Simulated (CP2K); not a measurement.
# Inner-shell spectrum of chloropyrazine, part 3 of 3

Where do the core excitations of chloropyrazine lie (C K edge), and which settings decide that?

CP2K 2026.2; core excitations of chloropyrazine by linear-response TDDFT with core-valence separation.

So far. Step 6 (GW2X on another functional, C K edge): Against PBEh(45%) in aug-pc-1, the leading lines move by +6.48 eV (C2, to 289.21), +6.90 eV (C3, to 288.26), +6.98 eV (C5, to 288.37) and +7.03 eV (C6, to 288.39). The next line of C2 over the strength cut lies 0.78 eV higher, against 1.77. Step 7 (Another basis, C K edge): Against PBEh(45%) in aug-pc-1, the leading lines move by -0.11 eV (C2, to 282.62), -0.06 eV (C3, to 281.30), -0.08 eV (C5, to 281.31) and -0.07 eV (C6, to 281.29).

**8. Another input, C K edge**

Level of this step: core excitations by linear-response TDDFT with core-valence separation, all-electron GAPW, PBEh(45%) (CP2K).

In this try the input is made faulty on purpose, to show what that does.

Contents of run.inp:

```
&GLOBAL
  PROJECT mol
  RUN_TYPE ENERGY
  PRINT_LEVEL LOW
  PREFERRED_DIAG_LIBRARY SCALAPACK
&END GLOBAL
&FORCE_EVAL
  &DFT
    BASIS_SET_FILE_NAME EMSL_BASIS_SETS
    POTENTIAL_FILE_NAME POTENTIAL
    AUTO_BASIS RI_XAS MEDIUM
    CHARGE 0
    &MGRID
      CUTOFF 300
      REL_CUTOFF 50
      NGRIDS 5
    &END MGRID
    &QS
      METHOD GAPW
    &END QS
    &POISSON
      PERIODIC NONE
      PSOLVER WAVELET
    &END POISSON
    &SCF
      SCF_GUESS ATOMIC
      EPS_SCF 1.0E-07
      MAX_SCF 3
    &END SCF
    &XC
      &XC_FUNCTIONAL
        &HYB_GGA_XC_PBEH
          _BETA 0.45
        &END HYB_GGA_XC_PBEH
      &END XC_FUNCTIONAL
      &HF
        FRACTION 0.45
        &MEMORY
          MAX_MEMORY 4800
        &END MEMORY
      &END HF
    &END XC
    &XAS_TDP
      &DONOR_STATES
        DEFINE_EXCITED BY_INDEX
        ATOM_LIST 2 3 5 6
        STATE_TYPES 1s 1s 1s 1s
        N_SEARCH 11
        LOCALIZE
      &END DONOR_STATES
      TAMM_DANCOFF T
      N_EXCITED 30
      GRID C 150 200
      &KERNEL
        RI_REGION 3
        &XC_FUNCTIONAL
          &HYB_GGA_XC_PBEH
            _BETA 0.45
          &END HYB_GGA_XC_PBEH
        &END XC_FUNCTIONAL
        &EXACT_EXCHANGE
          FRACTION 0.45
        &END EXACT_EXCHANGE
      &END KERNEL
    &END XAS_TDP
    &LOCALIZE
    &END LOCALIZE
  &END DFT
  &SUBSYS
    &CELL
      ABC 13 13 13
      PERIODIC NONE
    &END CELL
    &TOPOLOGY
      &CENTER_COORDINATES
      &END CENTER_COORDINATES
    &END TOPOLOGY
    &COORD
      Cl    2.569827   -1.552264   -0.094721
      C     1.062366   -0.671891   -0.044250
      C     1.087397    0.714444    0.179012
      N    -0.049002    1.416217    0.230248
      C    -1.193619    0.732692    0.051661
      C    -1.197735   -0.642918   -0.176186
      N    -0.057819   -1.356766   -0.220551
      H     2.028829    1.250526    0.311992
      H    -2.122638    1.304502    0.092787
      H    -2.127605   -1.194542   -0.329992
    &END COORD
    &KIND Cl
      BASIS_SET aug-pc-1
      POTENTIAL ALL
    &END KIND
    &KIND C
      BASIS_SET aug-pc-1
      POTENTIAL ALL
    &END KIND
    &KIND N
      BASIS_SET aug-pc-1
      POTENTIAL ALL
    &END KIND
    &KIND H
      BASIS_SET aug-pc-1
      POTENTIAL ALL
    &END KIND
  &END SUBSYS
&END FORCE_EVAL
```

Launch:

```sh
$ OMP_NUM_THREADS=2 cp2k.psmp -i run.inp -o run.out
```

Numbers of over 12 decimals in the logs are rounded to 6 here.

The program printed:

```text
[banner, memory and clock lines left out]
 [... set-up lines ...]
 [... banner ...]
 TOTAL NUMBERS AND MAXIMUM NUMBERS
  Total number of            - Atomic kinds:                                   4
                             - Atoms:                                         10
                             - Shell sets:                                    71
                             - Shells:                                        80
                             - Primitive Cartesian functions:                134
                             - Cartesian basis functions:                    206
                             - Spherical basis functions:                    192
  Maximum angular momentum of the orbital basis functions:                     2
 SCF PARAMETERS         Density guess:                                    ATOMIC
                        max_scf:                                               3
                        max_scf_history:                                       0
                        max_diis:                                              4
                        eps_scf:                                        1.00E-07
                        eps_scf_history:                                0.00E+00
                        eps_diis:                                       1.00E-01
                        eps_eigval:                                     1.00E-05
                        level_shift [a.u.]:                             0.000000
                        Mixing method:                           DIRECT_P_MIXING
                        No outer SCF
 Extrapolation method: initial_guess
 Number of electrons:                                                         58
 Number of occupied orbitals:                                                 29
 Number of molecular orbitals:                                                29
 Number of orbital functions:                                                192
 Number of independent orbital functions:                                    192
 SCF WAVEFUNCTION OPTIMIZATION
  Step     Update method      Time    Convergence         Total energy    Change
     1 P_Mix/Diag. 0.40E+00   13.5     2.70854519      -725.5591077744 -7.26E+02
     2 P_Mix/Diag. 0.40E+00    2.7     1.98879510      -724.4877757333  1.07E+00
     3 P_Mix/Diag. 0.40E+00    2.6     1.40258697      -723.9905065950  4.97E-01
  Leaving inner SCF loop after reaching     3 steps.
  Electronic density on regular grids:        -40.3546853656       17.6453146344
  Core density on regular grids:               58.0000000000       -0.0000000000
  Hard and soft densities (Lebedev):         -356.4502700516     -338.8049552467
  Total Rho_soft + Rho1_hard - Rho1_soft      -58.0000001704
  Total charge density (r-space):              -0.0000001704
  Total Rho_soft + Rho0_soft (g-space):        -0.0000007419
  Overlap energy of the core charge distribution:               6.44665e-06
  Self energy of the core charge distribution:               -415.123988
  Core Hamiltonian energy:                                   -309.462026
  Hartree energy:                                             136.166877
  Exchange-correlation energy:                                -11.501070
  Hartree-Fock Exchange energy:                               -27.997344
  GAPW| Exc from hard and soft atomic rho1:                   -24.694869
  GAPW| local Eh = 1 center integrals:                        -71.378092
  Total energy:                                              -723.990507
 *******************************************************************************
 *   ___                                                                       *
 *  /   \                                                                      *
 * [ABORT]                                                                     *
 *  \___/     SCF run NOT converged. To continue the calculation regardless,   *
 *    |             please set the keyword IGNORE_CONVERGENCE_FAILURE.         *
 *  O/|                                                                        *
 * /| |                                                                        *
 * / \                                                            qs_scf.F:702 *
 *******************************************************************************
```

Elapsed: 21 s, on 2 threads of Arm Neoverse V2, shared host; peak memory 1.8 GiB.

The run stopped without converging, so none of its numbers is a property of the system.

The fault put into the input: the SCF is cut at three steps.

**9. The C K edge level by level**

| level | exact exchange (%) | C2 (eV) | C3 (eV) | C5 (eV) | C6 (eV) |
| --- | --- | --- | --- | --- | --- |
| PBE0 | 25 | 277.14 | 275.78 | 275.77 | 275.79 |
| PBEh(45%) | 45 | 282.73 | 281.36 | 281.39 | 281.36 |
| PBE0 + GW2X | 25 | 289.21 | 288.26 | 288.37 | 288.39 |
| PBEh(45%) + GW2X | 45 | 287.61 | 286.69 | 286.82 | 286.80 |

Leading lines.

**10. Results**

```
C 1s ionisation energy, PBEh(45%) + GW2X  : C2 293.86, C3 292.98, C5 292.89 and C6 293.06 eV
C K edge, leading lines, PBEh(45%) + GW2X : C2 287.61 eV, C3 286.69 eV, C5 286.82 eV and C6 286.80 eV
```

In words: With GW2X the ionisation energy of C2 follows the functional less (293.57 and 293.86 eV) than the term value does (4.36 and 6.25 eV). At the C K edge the leading line of C2 moves from 277.1 eV (PBE0) to 282.7 eV (PBEh(45%)); with GW2X it lies at 289.2 eV (PBE0) and 287.6 eV (PBEh(45%)). At PBEh(45%) + GW2X the leading lines run from C3 (bonded to C, N and H) to C2 (bonded to C, Cl and N) over 0.92 eV. Lines are vertical, at one geometry, with no vibrational structure. GW2X ionisation energies and lines can be off by 1 to 2 eV either way, and a good line position may hide errors that cancel. These values hold no scalar relativity, about 0.1 eV for C 1s. Rydberg lines, and the discretised continuum above threshold, depend on the basis and the box.

[Banner, clock and machine lines of the logs are left out without a mark of their own.]

[Logs are printed without paths, hosts, clocks, repeated set-up lines and the standing remarks that a program may print on its own settings, such as how far it seeks lower states.]

[Hosts, paths, dates, database ids (printed as entryN), source tags and the programs' standing remarks are cut or masked in the printed files.]
